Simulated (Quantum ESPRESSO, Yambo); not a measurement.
# Excitons of BiTeBr (1T monolayer (Janus)): kernels and approximations, part 3 of 3

Aim: the absorption spectrum of BiTeBr (1T monolayer (Janus)) with electron-hole interaction, and what each part of the kernel does.

Quantum ESPRESSO 7.5 and Yambo 5.3.0; PBE and many-body steps on it, plane waves. Known limits of the many-body steps: not at the basis limit; bindings not settled in the k mesh.

So far. Step 8 (Finite momentum (q 3)): The lowest state lies at 1.367 eV.

**10. Bands beyond the database**

Level of this step: Bethe-Salpeter equation on PBE with a scissors shift with spin-orbit coupling, plane waves, norm-conserving pseudopotentials (Yambo).

The input, bse7.in:

```
optics
bss
bse
em1s
dipoles
rim_cut
rim_w
RandQpts= 3000000
RandGvec= 100 RL
CUTGeo= "slab z"
RandGvecW= 9 RL
Chimod= "HARTREE"
BSKmod= "SEX"
BSEmod= "resonant"
BSSmod= "d"
BSENGexx= 30 Ry
BSENGBlk= 5.5 Ry
% BSEQptR
 1 | 1 |
%
% BSEBands
 64 | 232 |
%
% BEnRange
 0 | 5 | eV
%
% BDmRange
 0.1 | 0.1 | eV
%
BEnSteps= 101
% BLongDir
 1 | 0 | 0 |
%
% BndsRnXs
 1 | 132 |
%
NGsBlkXs= 5.5 Ry
% LongDrXs
 1 | 1 | 0 |
%
% KfnQP_E
 0.802 | 1.0 | 1.0 |
%
WRbsWF
```

Started as:

```console
$ OMP_NUM_THREADS=4 mpirun -n 4 yambo -F bse7.in -J bse7,bse2_W -C bse7 > bse7.log
```

The log of the run:

```text
 Yambo, version 5.3.0

 [02] CORE Variables Setup
 =========================

  [... cell, symmetries and grids as in the set-up ...]

  [02.05] Energies & Occupations
  ==============================

  [X] === General ===
  [X] Electronic Temperature                        :  0.000000  0.000000 [eV K]
  [X] Bosonic    Temperature                        :  0.000000  0.000000 [eV K]
  [X] Finite Temperature mode                       : no
  [X] El. density                                   :  0.24417E+24 [cm-3]
  [X] Fermi Level                                   : -0.547049 [eV]

  [X] === Gaps and Widths ===
  [X] Conduction Band Min                           :  0.862973 [eV]
  [X] Valence Band Max                              :  0.000000 [eV]
  [X] Filled Bands                                  :   64
  [X] Empty Bands                                   :   65  212
  [X] Direct Gap                                    :  0.862973 [eV]
  [X] Direct Gap localized at k                     :  1
  [X] Indirect Gap                                  :  0.862973 [eV]
  [X] Indirect Gap between kpts                     :  1  1
  [X] Last valence band width                       :  0.612920 [eV]
  [X] 1st conduction band width                     :  1.409987 [eV]

 [03] Transferred momenta grid and indexing
 ==========================================

 IBZ Q-points                                      :   7
 BZ  Q-points                                      :   36

 K/Q-points units:
 rlu = crystal or reduced units; cc = cartesian coordinates; iku = interal k-units

 Q [1]          [rlu]:  0.000000  0.000000  0.000000
 Q [2]          [rlu]: -0.43438E-17  0.16667       0.0000
 Q [3]          [rlu]: -0.86877E-17  0.33333       0.0000
[...]
[coarse-grid] Minimum Gap Correction  [ev]:  0.802000

  Eqp @ K [1]
  -158.3316 -158.3316 -152.2829 -152.2829 -115.1453 -115.1453 -108.8709 -108.8709
  -105.4427 -105.4427 -105.4288 -105.4288  -84.2384  -84.2384  -84.2368  -84.2368
  -60.39622 -60.39622 -60.38717 -60.38717 -59.31202 -59.31202 -59.30834 -59.30834
[...]
[... 4 further rows ...]
[...]
Eqp @ K [2]
[...]
[... 4 further rows ...]
[...]
Eqp @ K [3]
[...]
[... 4 further rows ...]
[...]
Eqp @ K [4]
[...]
[... 4 further rows ...]
[...]
Eqp @ K [5]
[...]
[... 4 further rows ...]
[...]
Eqp @ K [6]
[...]
[... 4 further rows ...]
[...]
Eqp @ K [7]
[...]
[... 4 further rows ...]
   15.00892  15.01798  15.14397  15.24540  15.49380  15.60658  16.17901  16.18216
   16.45198  16.46481  16.72861  16.80568  17.04462  17.05681  17.25689  17.27632

 [07] Dipoles
 ============

  [07.01] Setup: observables and procedures
  =========================================

  [WARNING] [r,Vnl^pseudo] included in position and velocity dipoles.

  [WARNING] In case H contains other non local terms, these are neglected

 [08] Static Dielectric Matrix
 =============================

 [09] Bethe Salpeter Equation driver
 ===================================

 [WARNING] Coulomb cutoff at q=0. Default/Suggested Lkind= bar

  [09.01] Bethe Salpeter Equation @q1
  ===================================

   [09.01.01] Transition pre-analysis @q1
   ======================================

   [09.01.02] Transition Groups build-up @q1
   =========================================

   [BSK] Transition groups (total):  14
   [BSK] Size (resonant):   5368
   [BSK]         (total):   5368
   [BSK] N. of matrices :  1

   [09.01.03] Loading Dipoles @q1
   ==============================

[ERROR] STOP signal received while in[09.01.03] Loading Dipoles @q1
[ERROR] [DIP] Header not correct or missing while reading dipoles
```

The run stopped with an error.

The program's words: [ERROR] STOP signal received while in[09.01.03] Loading Dipoles @q1 [ERROR] [DIP] Header not correct or missing while reading dipoles

The fault put into this input: bands beyond the database.

**11. Empty states on the mesh, 9×9×1 mesh, 100 bands**

This step: Quantum ESPRESSO 7.5; DFT, PBE with spin-orbit coupling, plane waves, norm-conserving pseudopotentials.

The input, pw.in:

```
&control
  calculation = 'nscf'
  prefix = 'x'
  outdir = 'o'
  pseudo_dir = 'pseudo'
/
&system
  ibrav = 0
  nat = 3
  ntyp = 3
  ecutwfc = 88.0
  nbnd = 100
  force_symmorphic = .true.
  noncolin = .true.
  lspinorb = .true.
/
&electrons
  conv_thr = 1e-9
  electron_maxstep = 80
  diago_full_acc = .true.
  diago_thr_init = 5e-6
/
ATOMIC_SPECIES
  Bi 208.98 Bi.upf
  Te 127.6 Te.upf
  Br 79.904 Br.upf
CELL_PARAMETERS angstrom
  4.3492585211 0.0000000002 0.0000000000
  -2.1746292607 3.7665683668 0.0000000000
  0.0000000000 0.0000000000 16.0000000000
ATOMIC_POSITIONS crystal
  Bi 0.0000000000 0.0000000000 0.5014237294
  Te 0.3333333333 0.6666666667 0.6107572703
  Br 0.6666666667 0.3333333333 0.3878190003
K_POINTS automatic
  9 9 1 0 0 0
```

Started as:

```console
$ OMP_NUM_THREADS=1 mpirun -n 16 pw.x -nk 4 -in pw.in > pw.out
```

The log of the run:

```text
[banner, memory and clock lines left out]
Program PWSCF v.7.5 starts

     Atomic positions and unit cell read from directory:
     o/x.save/

     Message from routine setup:
     using ibrav=0 with symmetry is DISCOURAGED, use correct ibrav instead

     bravais-lattice index     =            0
     lattice parameter (alat)  =       8.2189  a.u.
     unit-cell volume          =    1768.7956 (a.u.)^3
     number of atoms/cell      =            3
     number of atomic types    =            3
     number of electrons       =        64.00
[...]
11.0276  11.0577  11.2930  11.3722

          k =-0.0000 0.2566 0.0000 ( 24633 PWs)   bands (ev):

  -158.8787-158.8787-152.8299-152.8299-115.6923-115.6923-109.4180-109.4180
  -105.9898-105.9898-105.9758-105.9758 -84.7854 -84.7854 -84.7838 -84.7838
[...]
7.7887   7.8016   7.8634   7.8673   8.4462   8.4888   9.2588   9.2792
     9.6156   9.6407   9.9565  10.0170  10.4711  10.4753  10.9541  10.9666
    11.1421  11.1702  11.4219  11.4313

          k =-0.0000 0.3849 0.0000 ( 24679 PWs)   bands (ev):

     [... further k-points ...]

     highest occupied, lowest unoccupied level (ev):    -0.5198    0.3159

     XML data file, pseudopotentials, collected wavefunctions
```

Elapsed: 36 s, on 16 MPI ranks; peak memory 2.8 GiB.

This step gave:

* gap: 0.8357 eV
* k of the valence top: 0, 0.1111, 0
* k of the conduction bottom: 0, 0, 0
* least direct gap: 0.8630 eV
* k points computed: 12
* lowest point of the top converged band, above the valence top: 11.04 eV

On this mesh the gap is 0.836 eV.

**12. Conversion and set-up**

This step: Yambo 5.3.0; conversion and set-up on PBE with spin-orbit coupling, plane waves, norm-conserving pseudopotentials.

Started as:

```console
$ (cd o/x.save; p2y > p2y.log; mv SAVE ../..); yambo > setup.log
```

The log of the run:

```text
 Yambo, version 5.3.0

 [02] CORE Variables Setup
 =========================

  [02.01] Unit cells
  ==================

  Cell kind             :  HCP
  Atoms in the cell     :  Bi  Te  Br
  number of Bi atoms    :  1
  number of Te atoms    :  1
  number of Br atoms    :  1

  List of atomic masses
  Mass of Bi    :  208.9800
  Mass of Te    :  127.6000
  Mass of Br    :  79.90400

  List of atomic coordinates    : [cc]
  Bi1       :   0.00000   0.00000  15.16086  order 1
  Te1       : -0.59992E-09   4.7452       18.467      order 2
[...]
K/Q-points units:
 rlu = crystal or reduced units; cc = cartesian coordinates; iku = interal k-units

 Q [ 1]         [rlu]:  0.000000  0.000000  0.000000
 Q [ 2]         [rlu]: -0.28959E-17  0.11111       0.0000
 Q [ 3]         [rlu]: -0.57918E-17  0.22222       0.0000
[...]
Q [ 8]         [rlu]:  0.111111  0.333333  0.000000
 Q [ 9]         [rlu]:  0.111111  0.444444  0.000000
 Q [10]         [rlu]:  0.222222  0.222222  0.000000
 Q [11]         [rlu]:  0.222222  0.333333  0.000000
 Q [12]         [rlu]:  0.333333  0.333333  0.000000

  [03.01] X indexes
  =================

   [03.01.01] Sigma indexes
   ========================

 [06] Game Over & Game summary
```

**13. k mesh (9×9×1)**

This step: Bethe-Salpeter equation on PBE with a scissors shift with spin-orbit coupling, plane waves, norm-conserving pseudopotentials.

The input, bse8.in:

```
optics
bss
bse
em1s
dipoles
rim_cut
rim_w
RandQpts= 3000000
RandGvec= 100 RL
CUTGeo= "slab z"
RandGvecW= 9 RL
Chimod= "HARTREE"
BSKmod= "SEX"
BSEmod= "resonant"
BSSmod= "d"
BSENGexx= 30 Ry
BSENGBlk= 4 Ry
% BSEQptR
 1 | 1 |
%
% BSEBands
 53 | 70 |
%
% BEnRange
 0 | 6 | eV
%
% BDmRange
 0.1 | 0.1 | eV
%
BEnSteps= 121
% BLongDir
 1 | 0 | 0 |
%
% BndsRnXs
 1 | 100 |
%
NGsBlkXs= 4 Ry
% LongDrXs
 1 | 1 | 0 |
%
% KfnQP_E
 0.802 | 1.0 | 1.0 |
%
WRbsWF
```

Started as:

```console
$ OMP_NUM_THREADS=4 mpirun -n 4 yambo -F bse8.in -J bse8 -C bse8 > bse8.log
```

The log of the run:

```text
 Yambo, version 5.3.0

 [02] CORE Variables Setup
 =========================

  [... cell, symmetries and grids as in the set-up ...]

  [02.05] Energies & Occupations
  ==============================

  [X] === General ===
  [X] Electronic Temperature                        :  0.000000  0.000000 [eV K]
  [X] Bosonic    Temperature                        :  0.000000  0.000000 [eV K]
  [X] Finite Temperature mode                       : no
  [X] El. density                                   :  0.24417E+24 [cm-3]
[...]
< -Wc [G = 5,G`=0] >-0.126184E-4  0.00000 * < -Wc [G = 6,G`=0] > 0.675981E-4  0.00000
     < -Wc [G = 7,G`=0] > 0.675873E-4  0.00000 * < -Wc [G = 8,G`=0] >-0.616446E-5  0.00000
     < -Wc [G = 9,G`=0] >-0.616404E-5  0.00000

    [09.01.05.04] Screened interaction header I/O
    =============================================

    [09.01.05.05] Main kernel loop
    ==============================

    [09.01.05.06] Wave-Function Phases
    ==================================

    [BSE] WF phases found       :  83.17901 [o/o]

   [09.01.06] BSE solver(s) @q1
   ============================

   [09.01.07] Diago Solver @q1
   ===========================

 [12] Game Over & Game summary
```

This step gave:

* transitions in the window: 5832
* direct gap of the transition levels: 1.665 eV
* lowest state: 1.044 eV
* first strong exciton (over a fiftieth of the strongest listed): 1.044 eV
* binding of the lowest state below the direct gap: 0.6213 eV

The lowest state lies at 1.044 eV, 0.621 eV under the direct gap.

**14. Empty states on the mesh, 12×12×1 mesh, 100 bands**

This step: Quantum ESPRESSO 7.5; DFT, PBE with spin-orbit coupling, plane waves, norm-conserving pseudopotentials.

pw.in: that of step 11 with these lines changed.

```diff
@@ -35,2 +35,2 @@
 K_POINTS automatic
-  9 9 1 0 0 0
+  12 12 1 0 0 0
```

Started as:

```console
$ OMP_NUM_THREADS=1 mpirun -n 16 pw.x -nk 4 -in pw.in > pw.out
```

The log of the run:

```text
[banner, memory and clock lines left out]
Program PWSCF v.7.5 starts

     Atomic positions and unit cell read from directory:
     o/x.save/

     Message from routine setup:
     using ibrav=0 with symmetry is DISCOURAGED, use correct ibrav instead

     bravais-lattice index     =            0
     lattice parameter (alat)  =       8.2189  a.u.
     unit-cell volume          =    1768.7956 (a.u.)^3
     number of atoms/cell      =            3
     number of atomic types    =            3
     number of electrons       =        64.00
[...]
10.8748  10.9225  11.4123  11.4614

          k =-0.0000 0.1925 0.0000 ( 24667 PWs)   bands (ev):

  -158.8787-158.8787-152.8299-152.8299-115.6923-115.6923-109.4180-109.4180
  -105.9898-105.9898-105.9758-105.9758 -84.7854 -84.7854 -84.7838 -84.7838
[...]
7.5810   7.5966   7.7179   7.7298   8.3305   8.3599   9.0707   9.0948
     9.3641   9.3910   9.7279   9.8123  10.6763  10.6921  10.8331  10.8430
    10.9177  10.9335  11.3725  11.4132

          k =-0.0000 0.2887 0.0000 ( 24623 PWs)   bands (ev):

     [... further k-points ...]

     highest occupied, lowest unoccupied level (ev):    -0.4950    0.3159

     XML data file, pseudopotentials, collected wavefunctions
```

Run time: 62 s. Hardware: 16 MPI ranks; peak memory 2.8 GiB.

Numbers from this step:

* gap: 0.8109 eV
* k of the valence top: 0.0833, 0.0833, 0
* k of the conduction bottom: 0, 0, 0
* least direct gap: 0.8630 eV
* k points computed: 19
* lowest point of the top converged band, above the valence top: 11.02 eV

On this mesh the gap is 0.811 eV.

**15. Conversion and set-up**

This step: Yambo 5.3.0; conversion and set-up on PBE with spin-orbit coupling, plane waves, norm-conserving pseudopotentials.

Started as:

```console
$ (cd o/x.save; p2y > p2y.log; mv SAVE ../..); yambo > setup.log
```

The log of the run:

```text
 Yambo, version 5.3.0

 [02] CORE Variables Setup
 =========================

  [02.01] Unit cells
  ==================

  Cell kind             :  HCP
  Atoms in the cell     :  Bi  Te  Br
  number of Bi atoms    :  1
  number of Te atoms    :  1
  number of Br atoms    :  1

  List of atomic masses
  Mass of Bi    :  208.9800
  Mass of Te    :  127.6000
  Mass of Br    :  79.90400

  List of atomic coordinates    : [cc]
  Bi1       :   0.00000   0.00000  15.16086  order 1
  Te1       : -0.59992E-09   4.7452       18.467      order 2
[...]
rlu = crystal or reduced units; cc = cartesian coordinates; iku = interal k-units

 Q [ 1]         [rlu]:  0.000000  0.000000  0.000000
 Q [ 2]         [rlu]: -0.21719E-17  0.83333E-01   0.0000
 Q [ 3]         [rlu]: -0.43438E-17  0.16667       0.0000
[...]
Q [ 8]         [rlu]:  0.083333  0.083333  0.000000
 Q [ 9]         [rlu]:  0.083333  0.166667  0.000000
 Q [10]         [rlu]:  0.083333  0.250000  0.000000
     [... 7 further rows ...]
 Q [18]         [rlu]:  0.250000  0.333333  0.000000
 Q [19]         [rlu]:  0.333333  0.333333  0.000000

  [03.01] X indexes
  =================

   [03.01.01] Sigma indexes
   ========================

 [06] Game Over & Game summary
```

**16. k mesh (12×12×1)**

This step: Bethe-Salpeter equation on PBE with a scissors shift with spin-orbit coupling, plane waves, norm-conserving pseudopotentials.

bse9.in, as its differences from bse8.in of step 13:

```diff
@@ -21,6 +21,6 @@
 % BSEBands
- 53 | 70 |
+ 55 | 68 |
 %
 % BEnRange
- 0 | 6 | eV
+ 0 | 5 | eV
 %
@@ -29,3 +29,3 @@
 %
-BEnSteps= 121
+BEnSteps= 101
 % BLongDir
```

Started as:

```console
$ OMP_NUM_THREADS=4 mpirun -n 4 yambo -F bse9.in -J bse9 -C bse9 > bse9.log
```

The log of the run:

```text
 Yambo, version 5.3.0

 [02] CORE Variables Setup
 =========================

  [... cell, symmetries and grids as in the set-up ...]

  [02.05] Energies & Occupations
  ==============================

  [X] === General ===
  [X] Electronic Temperature                        :  0.000000  0.000000 [eV K]
  [X] Bosonic    Temperature                        :  0.000000  0.000000 [eV K]
  [X] Finite Temperature mode                       : no
  [X] El. density                                   :  0.24417E+24 [cm-3]
[...]
< -Wc [G = 5,G`=0] >-0.740682E-5  0.00000 * < -Wc [G = 6,G`=0] > 0.416731E-4  0.00000
     < -Wc [G = 7,G`=0] > 0.416688E-4  0.00000 * < -Wc [G = 8,G`=0] >-0.276833E-5  0.00000
     < -Wc [G = 9,G`=0] >-0.276816E-5  0.00000

    [09.01.05.04] Screened interaction header I/O
    =============================================

    [09.01.05.05] Main kernel loop
    ==============================

    [09.01.05.06] Wave-Function Phases
    ==================================

    [BSE] WF phases found       :  85.40100 [o/o]

   [09.01.06] BSE solver(s) @q1
   ============================

   [09.01.07] Diago Solver @q1
   ===========================

 [12] Game Over & Game summary
```

Numbers from this step:

```
transitions in the window                                      : 5760
direct gap of the transition levels                            : 1.665 eV
lowest state                                                   : 1.131 eV
first strong exciton (over a fiftieth of the strongest listed) : 1.131 eV
binding of the lowest state below the direct gap               : 0.5338 eV
```

The lowest state lies at 1.131 eV, 0.534 eV under the direct gap.

The window of bands is narrower than in the first exciton run, so this row is not like for like with it.

**17. The runs together**

```
                                   run     mesh  transitions  broadening (eV)  direct gap (eV)  lowest state (eV)  binding (eV)  tallest peak (eV)  height
                              excitons    6×6×1         2592              0.1            1.665              0.931         0.734               0.95    20.9
                   beyond Tamm-Dancoff    6×6×1         1296              0.1            1.665              0.934         0.731               0.95    20.1
                 finite momentum (q 2)    6×6×1         1440              0.1                -              0.959             -               3.85   0.493
                 finite momentum (q 3)    6×6×1         1440              0.1                -              1.367             -                  -       -
RPA with local fields (no direct term)    6×6×1         2592              0.1            1.665                  -             -               3.45    18.5
                        k mesh (9×9×1)    9×9×1         5832              0.1            1.665              1.044         0.621               2.60    20.9
                      k mesh (12×12×1)  12×12×1         5760              0.1            1.665              1.131         0.534               1.20    20.3
```

**18. Summary of results**

```
excitons                               : lowest state 0.931 eV (not settled in the k mesh)
beyond Tamm-Dancoff                    : lowest state 0.934 eV (not settled in the k mesh)
finite momentum (q 2)                  : lowest state 0.959 eV (not settled in the k mesh)
finite momentum (q 3)                  : lowest state 1.367 eV (not settled in the k mesh)
RPA with local fields (no direct term) : tallest peak 3.5 eV
k mesh (9×9×1)                         : lowest state 1.044 eV (not settled in the k mesh)
k mesh (12×12×1)                       : lowest state 1.131 eV (not settled in the k mesh)
```

What this shows: On the 6×6×1 mesh the lowest exciton lies at 0.931 eV, 0.734 eV below the direct gap. Beyond Tamm-Dancoff, against «excitons (6×6×1)»: the lowest state stays within 0.01 eV (keys changed: BSEBands, BSEmod, BEnRange, BEnSteps and the band window). Finite momentum (q 2), against «excitons (6×6×1)»: the lowest state moves by +0.028 eV (keys changed: BSEBands, BSEQptR, BEnRange, BEnSteps and the band window). Finite momentum (q 3), against «excitons (6×6×1)»: the lowest state moves by +0.436 eV (keys changed: BSEBands, BSEQptR, BEnRange, BEnSteps and the band window). RPA with local fields (no direct term), against «excitons (6×6×1)»: the tallest peak goes from 0.95 eV to 3.45 eV (keys changed: BSKmod, BSSmod and BSHayTrs). k mesh (9×9×1), against «excitons (6×6×1)»: the lowest state moves by +0.112 eV (keys changed: BndsRnXs, NGsBlkXs, BSENGBlk, BEnRange, BEnSteps and the mesh). k mesh (12×12×1), against «k mesh (9×9×1)»: the lowest state moves by +0.088 eV (keys changed: BSEBands, BEnRange, BEnSteps, the mesh and the band window). A rigid shift treats all transitions alike. In the G0W0 table the openings from the upper filled bands to the empty bands at the same k run from +0.80 to +0.91 eV (median +0.86), where the shift is +0.80 eV, so peaks stand off by such differences. Lines within a few meV of each other can be one level split by numerical noise, or distinct levels. Screening is static and electronic alone, and only transitions inside the band window count.

[Paths, hosts, dates, memory and timing lines, banners, echoed tables and standing remarks are left out of the program output.]

[Logs are printed without paths, hosts, clocks, repeated set-up lines and the standing remarks that a program may print on its own settings, such as how far it seeks lower states.]

[Runs of the session that timed out or met a known fault of the program may be left out.]

[Hosts, paths, dates, database ids (printed as entryN), source tags and the programs' standing remarks are cut or masked in the printed files.]
